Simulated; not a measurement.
# TlS4Br (built on the sites of a database entry of TlClO4): phonons up a ladder of methods, part 3 of 3

Wanted: the same phonon run on TlS4Br (built on the sites of a database entry of TlClO4) at several levels of theory.

DFT PBEsol, scalar-relativistic, plane waves, PAW (the session's first sound run).

So far, highest optical mode at the zone centre (no LO-TO term) (cm⁻¹): step 5 (phonons at this level, cutoff 420 eV, level PBEsol, PAW) 320; step 7 (LDA, PAW, cell volume -3.9 %) 328; step 9 (PBE, PAW, cell volume +7.4 %) 302; step 11 (PBE+D4, PAW, cell volume +1.5 %) 310.

The structure was built from a prototype and need not be the compound's stable phase.

## 12. Relaxation at the next level, cutoff 820 eV, level BLYP, NC

BLYP is a GGA built for molecules and tends to give solids large cells. Norm-conserving potentials are used, which need a higher cutoff. The cell is relaxed at this level first, starting from the base cell; the level goes from PBEsol, PAW to BLYP, NC, with a cutoff of 820 eV. More than one thing changes, so a shift can't be laid on one alone.

This step: DFT BLYP, scalar-relativistic, plane waves, norm-conserving pseudopotentials.

Input file input.yaml:

```yaml
crystal:
  lattice:
    - [0.0, 4.6786403919, 4.6786403919]
    - [4.6786403919, 0.0, 4.6786403919]
    - [4.6786403919, 4.6786403919, 0.0]
  atoms:
    - { symbol: Tl, position: [0.5, 0.5, 0.5] }
    - { symbol: Br, position: [0.0, 0.0, 0.0] }
    - { symbol: S, position: [0.1552696909, 0.1552696909, 0.1552696909] }
    - { symbol: S, position: [0.5341909273, 0.1552696909, 0.1552696909] }
    - { symbol: S, position: [0.1552696909, 0.1552696909, 0.5341909273] }
    - { symbol: S, position: [0.1552696909, 0.5341909273, 0.1552696909] }
kpoints:
  mp_grid: { grid: [8, 8, 8] }
hamiltonian:
  xc: blyp
  pseudopotentials: { kind: nc }
scf:
  occupations: { method: methfessel_paxton, width: 0.2 }
output:
  forces: true
  stress: true
  eigenvalues: true
relax:
  adjacent_minimum: "off"
  f_tol: 0.001
  max_steps: 60
  cell: { stress_tol: 0.01 }
```

Run with:

```bash
dft run input.yaml --threads 8 --pin off --max-ram 14336MiB --backend cpu --events-out ev --progress --plain --runs-dir out
```

Numbers of over 12 decimals in the logs are rounded to 6 here.

The log of the run:

```text
[...]
Crystal: 6 atoms, lattice volume = 204.828 Å³
Basis set: ecut = 820 eV, 10969 PW (Γ), exchange–correlation on 128×128×128 points (8 copies of the dense FFT grid, shifted against one another)
Bands: 28, of which v1, the nominal top of the filled ones, is band 22 counted from 1 (21 counted from 0)
Symmetry: 24 space group operations
[...]
cell:  # Å, volume = 244.3275 Å³
    - [0, 4.961894, 4.961894]
    - [4.961894, 0, 4.961894]
    - [4.961894, 4.961894, 0]
  atoms:
    - { symbol: Tl, position: [0.500000, 0.500000, 0.500000] }
    - { symbol: Br, position: [0, 0, 0] }
    - { symbol: S, position: [0.156811, 0.156811, 0.156811] }
    - { symbol: S, position: [0.529568, 0.156811, 0.156811] }
    - { symbol: S, position: [0.156811, 0.156811, 0.529568] }
    - { symbol: S, position: [0.156811, 0.529568, 0.156811] }
[key lines of the parts left out:]
SCF converged after 7 iterations
Free energy (F): -3711.110124 eV
Fermi energy:    2.235009 eV
P = ⅓ Tr σ = 0.0010 GPa (0.010 kbar)
```

Wall time 63 s (8 threads of Arm Neoverse V2, shared host); peak memory 1.4 GiB.

The steps of the relaxation:

| step | energy less that of the first step (eV) | largest force component (eV/Å) | pressure (GPa) | volume (Å³) |
| --- | --- | --- | --- | --- |
| 1 | 0.0000 | 0.2772 | 4.29 | 204.83 |
| 2 | -0.3321 | 0.0955 | 1.71 | 223.51 |
| 3 | -0.4210 | 0.0037 | 0.34 | 238.40 |
| 4 | -0.4259 | 0.0411 | 0.07 | 244.34 |
| 5 | -0.4270 | 0.0010 | 0.00 | 244.09 |
| 6 | -0.4270 | 0.0000 | 0.00 | 244.07 |
| 7* | -0.4282 | 0.0000 | 0.01 | 244.07 |
| 8 | -0.4282 | 0.0001 | 0.00 | 244.33 |
| 9* | -0.4282 | 0.0001 | 0.00 | 244.33 |

Relaxation steps marked * repeat the geometry before them on a plane-wave basis chosen anew for their cell, so energy and pressure can jump there.

The run keeps the 24 symmetry operations that it works with, so distortions that break them were not tested.

```
conventional cell, symmetrised  before  after   change
                         a (Å)   9.357  9.924   +6.1 %
                         b (Å)   9.357  9.924   +6.1 %
                         c (Å)   9.357  9.924   +6.1 %
              volume (Å³/atom)   34.14  40.72  +19.3 %
```

The atoms that moved most (Å, as changes of fractional coordinates times the final cell):

```
atom      dx      dy      dz  length
  S4   0.015  -0.015  -0.015   0.026
  S5  -0.015  -0.015   0.015   0.026
  S6  -0.015   0.015  -0.015   0.026
  S3   0.015   0.015   0.015   0.026
```

Final coordinates:

```cif
data_structure
_symmetry_space_group_name_H-M 'P 1'
_symmetry_Int_Tables_number 1
_cell_length_a 7.0172
_cell_length_b 7.0172
_cell_length_c 7.0172
_cell_angle_alpha 60.000
_cell_angle_beta 60.000
_cell_angle_gamma 60.000
_cell_volume 244.33
loop_
_atom_site_label
_atom_site_type_symbol
_atom_site_fract_x
_atom_site_fract_y
_atom_site_fract_z
_atom_site_occupancy
Tl1 Tl 0.50000 0.50000 0.50000 1
Br2 Br 0.00000 0.00000 0.00000 1
S3 S 0.15681 0.15681 0.15681 1
S4 S 0.52957 0.15681 0.15681 1
S5 S 0.15681 0.15681 0.52957 1
S6 S 0.15681 0.52957 0.15681 1
```

The volume is 40.72 Å³/atom, +19.3 % against the base level.

The cell grew by 19.3 % in volume. First to last step the energy falls by 0.428 eV, across changes of basis; the largest move, 0.026 Å, is that of S4 and 3 other atoms alike.

## 13. Phonons at this level, cutoff 820 eV, level BLYP, NC

Phonons at this level's own cell.

input.yaml, the sections that differ from step 12:

```yaml
crystal:
  lattice:
    - [0.0, 4.9618935824, 4.9618935824]
    - [4.9618935824, 0.0, 4.9618935824]
    - [4.9618935824, 4.9618935824, 0.0]
  atoms:
    - { symbol: Tl, position: [0.5, 0.5, 0.5] }
    - { symbol: Br, position: [0.0, 0.0, 0.0] }
    - { symbol: S, position: [0.1568105627, 0.1568105627, 0.1568105627] }
    - { symbol: S, position: [0.5295683119, 0.1568105627, 0.1568105627] }
    - { symbol: S, position: [0.1568105627, 0.1568105627, 0.5295683119] }
    - { symbol: S, position: [0.1568105627, 0.5295683119, 0.1568105627] }
output:
  eigenvalues: true
phonons:
  method: dfpt
# kpoints, hamiltonian, scf: as in step 12
# relax: removed
```

The log of the run:

```text
[...]
Crystal: 6 atoms, lattice volume = 244.327 Å³
Basis set: ecut = 820 eV, 13107 PW (Γ), exchange–correlation on 144×144×144 points (8 copies of the dense FFT grid, shifted against one another)
Bands: 28, of which v1, the nominal top of the filled ones, is band 22 counted from 1 (21 counted from 0)
Symmetry: 24 space group operations
k-points: 150 of 512 (irreducible under 2 space group operations, time reversal used)
[...]
k-point 1: bands = [... 18 lower, 0.2724, 0.3101, 2.2927, 2.2927, 2.3650, 3.0814, 3.1474, 3.1474, ... 2 higher]
  k-point 2: bands = [... 18 lower, 0.1264, 0.2327, 2.1904, 2.1904, 2.3672, 3.1266, 3.2751, 3.2751, ... 2 higher]
  k-point 149: bands = [... 18 lower, -0.1390, -0.0307, 2.1271, 2.1271, 2.3703, 3.2168, 3.3744, 3.3744, ... 2 higher]
[...]
ASR residual: 6.272e-5 → 0.000e0 eV/Å²; symmetrization residual: 1.524e-5 eV/Å²
  ASR residual per site (eV/Å²): 6.27e-5 3.49e-6 4.83e-6 4.83e-6 4.83e-6 4.83e-6
[...]
[key lines of the parts left out:]
SCF converged after 11 iterations
Free energy (F): -3711.110124 eV
Fermi energy:    2.235009 eV
```

The job ended after 3.2 min (8 threads; peak memory 9.3 GiB).

Patterns of degenerate modes are one choice out of their space. Modes at Γ, with each element's share of the kinetic energy (negative means imaginary):

| mode | frequency (cm⁻¹) | symmetry | Tl % | Br % | S % |
| --- | --- | --- | --- | --- | --- |
| 1 | -292.9 | T2 | 0 | 1 | 98 |
| 2 | -292.9 | T2 | 0 | 1 | 98 |
| 3 | -292.9 | T2 | 0 | 1 | 98 |
| 4 | -259.0 | E | 0 | 0 | 100 |
| 5 | -259.0 | E | 0 | 0 | 100 |
| 6 | -70.5 | T1 | 0 | 0 | 100 |
| 7 | -70.5 | T1 | 0 | 0 | 100 |
| 8 | -70.5 | T1 | 0 | 0 | 100 |
| 9 | -40.5 | T2 | 49 | 8 | 44 |
| 10 | -40.5 | T2 | 49 | 8 | 44 |
| 11 | -40.5 | T2 | 49 | 8 | 44 |
| 12 | 0.0 | acoustic | 50 | 19 | 31 |
| 13 | 0.0 | acoustic | 50 | 19 | 31 |
| 14 | 0.0 | acoustic | 50 | 19 | 31 |
| 15 | 85.4 | T2 | 2 | 72 | 27 |
| 16 | 85.4 | T2 | 2 | 72 | 27 |
| 17 | 85.4 | T2 | 2 | 72 | 27 |
| 18 | 279.1 | A1 | 0 | 0 | 100 |

The highest optical mode at the zone centre (no LO-TO term) is 279.1 cm⁻¹, -41.0 cm⁻¹ against the base run, at a volume +19.3 % from the base. Acoustic zeros apart, the lowest mode solved is imaginary, 292.9i cm⁻¹, so the energy falls along it.

## 14. The series together

Times are for 8 threads of Arm Neoverse V2, shared host. The runs compared:

```csv
no.,level,highest optical mode at the zone centre (no LO-TO term) (cm⁻¹),volume per atom (Å³),lowest optical zone-centre mode (cm⁻¹),time,memory (GiB)
1,"PBEsol, PAW",320.1,34.14,-306.4,47 s,3.0
2,"LDA, PAW",328.0,32.80,-299.9,46 s,2.9
3,"PBE, PAW",302.5,36.65,-309.8,49 s,3.2
4,"PBE+D4, PAW",310.0,34.64,-309.1,48 s,3.1
5,"BLYP, NC",279.1,40.72,-292.9,3.2 min,9.3
```

## 15. Relaxation at the next level, cutoff 1800 eV, level PBE, JTH PAW

PBE is the common GGA; it tends to give cells a little large. PAW datasets of another library (JTH) are used. The cell is relaxed at this level first, starting from the base cell; the level goes from PBEsol, PAW to PBE, JTH PAW, with a cutoff of 1800 eV. More than one thing changes, so a shift can't be laid on one alone.

This step: DFT PBE, scalar-relativistic, plane waves, JTH PAW.

Input file input.yaml:

```yaml
crystal:
  lattice:
    - [0.0, 4.6786403919, 4.6786403919]
    - [4.6786403919, 0.0, 4.6786403919]
    - [4.6786403919, 4.6786403919, 0.0]
  atoms:
    - { symbol: Tl, position: [0.5, 0.5, 0.5] }
    - { symbol: Br, position: [0.0, 0.0, 0.0] }
    - { symbol: S, position: [0.1552696909, 0.1552696909, 0.1552696909] }
    - { symbol: S, position: [0.5341909273, 0.1552696909, 0.1552696909] }
    - { symbol: S, position: [0.1552696909, 0.1552696909, 0.5341909273] }
    - { symbol: S, position: [0.1552696909, 0.5341909273, 0.1552696909] }
kpoints:
  mp_grid: { grid: [8, 8, 8] }
hamiltonian:
  xc: pbe
  pseudopotentials: { kind: paw, source: jth }
scf:
  occupations: { method: methfessel_paxton, width: 0.2 }
output:
  forces: true
  stress: true
  eigenvalues: true
relax:
  adjacent_minimum: "off"
  f_tol: 0.001
  max_steps: 60
  cell: { stress_tol: 0.01 }
```

The log of the run:

```text
[...]
k-point 0: bands = [... 18 lower, 0.6829, 0.6829, 2.8532, 2.8532, 2.8532, 3.5664, 3.5664, 3.5664, ... 2 higher]
  k-point 1: bands = [... 18 lower, 0.6146, 0.6710, 2.7528, 2.7528, 2.8544, 3.6034, 3.6798, 3.6798, ... 2 higher]
  k-point 2: bands = [... 18 lower, 0.4252, 0.5841, 2.6226, 2.6226, 2.8574, 3.7038, 3.8422, 3.8422, ... 2 higher]
  k-point 28: bands = [... 18 lower, 0.2064, 0.8281, 2.2528, 2.4587, 2.8326, 3.2456, 4.2854, 4.7778, ... 2 higher]
End of that report.
Error: SIGTERM received: cancelled by the caller after 4 completed ionic steps
[key lines of the parts left out:]
Free energy (F): -17768.802801 eV
Fermi energy:    2.682867 eV
P = ⅓ Tr σ = 0.0632 GPa (0.632 kbar)
```

It took 73 s on 8 threads; peak memory 4.1 GiB.

The run was cut off at the time limit before the relaxation met all its tests.

The program's message: “cancelled by the caller after 4 completed ionic steps”

## 16. The ladder

All rungs together, with their cost.

Cost is the CPU time of the rung's last relaxation and its phonon run. Ladder, by row:

| level | volume (Å³/atom) | gap on mesh (eV) | highest optical mode at Γ (cm⁻¹) | lowest solved mode, acoustic zeros apart (cm⁻¹) | highest frequency (cm⁻¹) | zero-point energy (eV/cell) | mean ε∞ | core-minutes |
| --- | --- | --- | --- | --- | --- | --- | --- | --- |
| PBEsol, PAW | 34.14 | 0 | 320.1 | -306.4 | – | – | – | 6.6 |
| LDA, PAW | 32.8 | 0 | 328 | -299.9 | – | – | – | 6.8 |
| PBE, PAW | 36.65 | 0 | 302.5 | -309.8 | – | – | – | 7.6 |
| PBE+D4, PAW | 34.64 | 0 | 310 | -309.1 | – | – | – | 7.1 |
| BLYP, NC | 40.72 | 0 | 279.1 | -292.9 | – | – | – | 33.6 |

## 17. Outcome

```yaml
highest_optical_mode_at_the_zone_centre_no_lo_to_term_pbesol_paw: 320 cm⁻¹
highest_optical_mode_at_the_zone_centre_no_lo_to_term_lda_paw: 328 cm⁻¹
highest_optical_mode_at_the_zone_centre_no_lo_to_term_pbe_paw: 302 cm⁻¹
highest_optical_mode_at_the_zone_centre_no_lo_to_term_pbe_d4_paw: 310 cm⁻¹
highest_optical_mode_at_the_zone_centre_no_lo_to_term_blyp_nc: 279 cm⁻¹
```

What this shows: Across the rungs the highest optical mode at the zone centre (no LO-TO term) spans 279 cm⁻¹ (BLYP, NC) to 328 cm⁻¹ (LDA, PAW), a spread of 15.3 % of the base value, while the cell spans 32.80 (LDA, PAW) to 40.72 Å³/atom (BLYP, NC). Rung by rung, a larger cell goes with a softer mode, which suggests that volume drives much of the spread. The structure has imaginary modes at every level. The phonon runs cost from 5.7 min (LDA, PAW) to 25 min (BLYP, NC) of CPU time. The lowest optical mode at Γ spans -310 cm⁻¹ (PBE, PAW) to -293 cm⁻¹ (BLYP, NC) (negative means imaginary). With no gap, or one that is small against the smearing, the frequencies hang on the k mesh and the smearing, most of all near Kohn anomalies. A semilocal functional can close a gap that the real compound would have, so the metallic treatment may be an artefact of the level. Spin-orbit coupling is left out, which can matter for the heavy elements here. In the phonons the program treats the change of the C6 weights of the dispersion term with coordination only in part. The starting cell was built on a prototype and not taken from a measurement, so the phase need not exist. These are harmonic frequencies at zero temperature: anharmonic shifts, linewidths and thermal expansion are left out.

[Logs are printed without paths, hosts, clocks, repeated set-up lines and the standing remarks that a program may print on its own settings, such as how far it seeks lower states.]

[Hosts, paths, dates, database ids (printed as entryN), source tags and the programs' standing remarks are cut or masked in the printed files.]
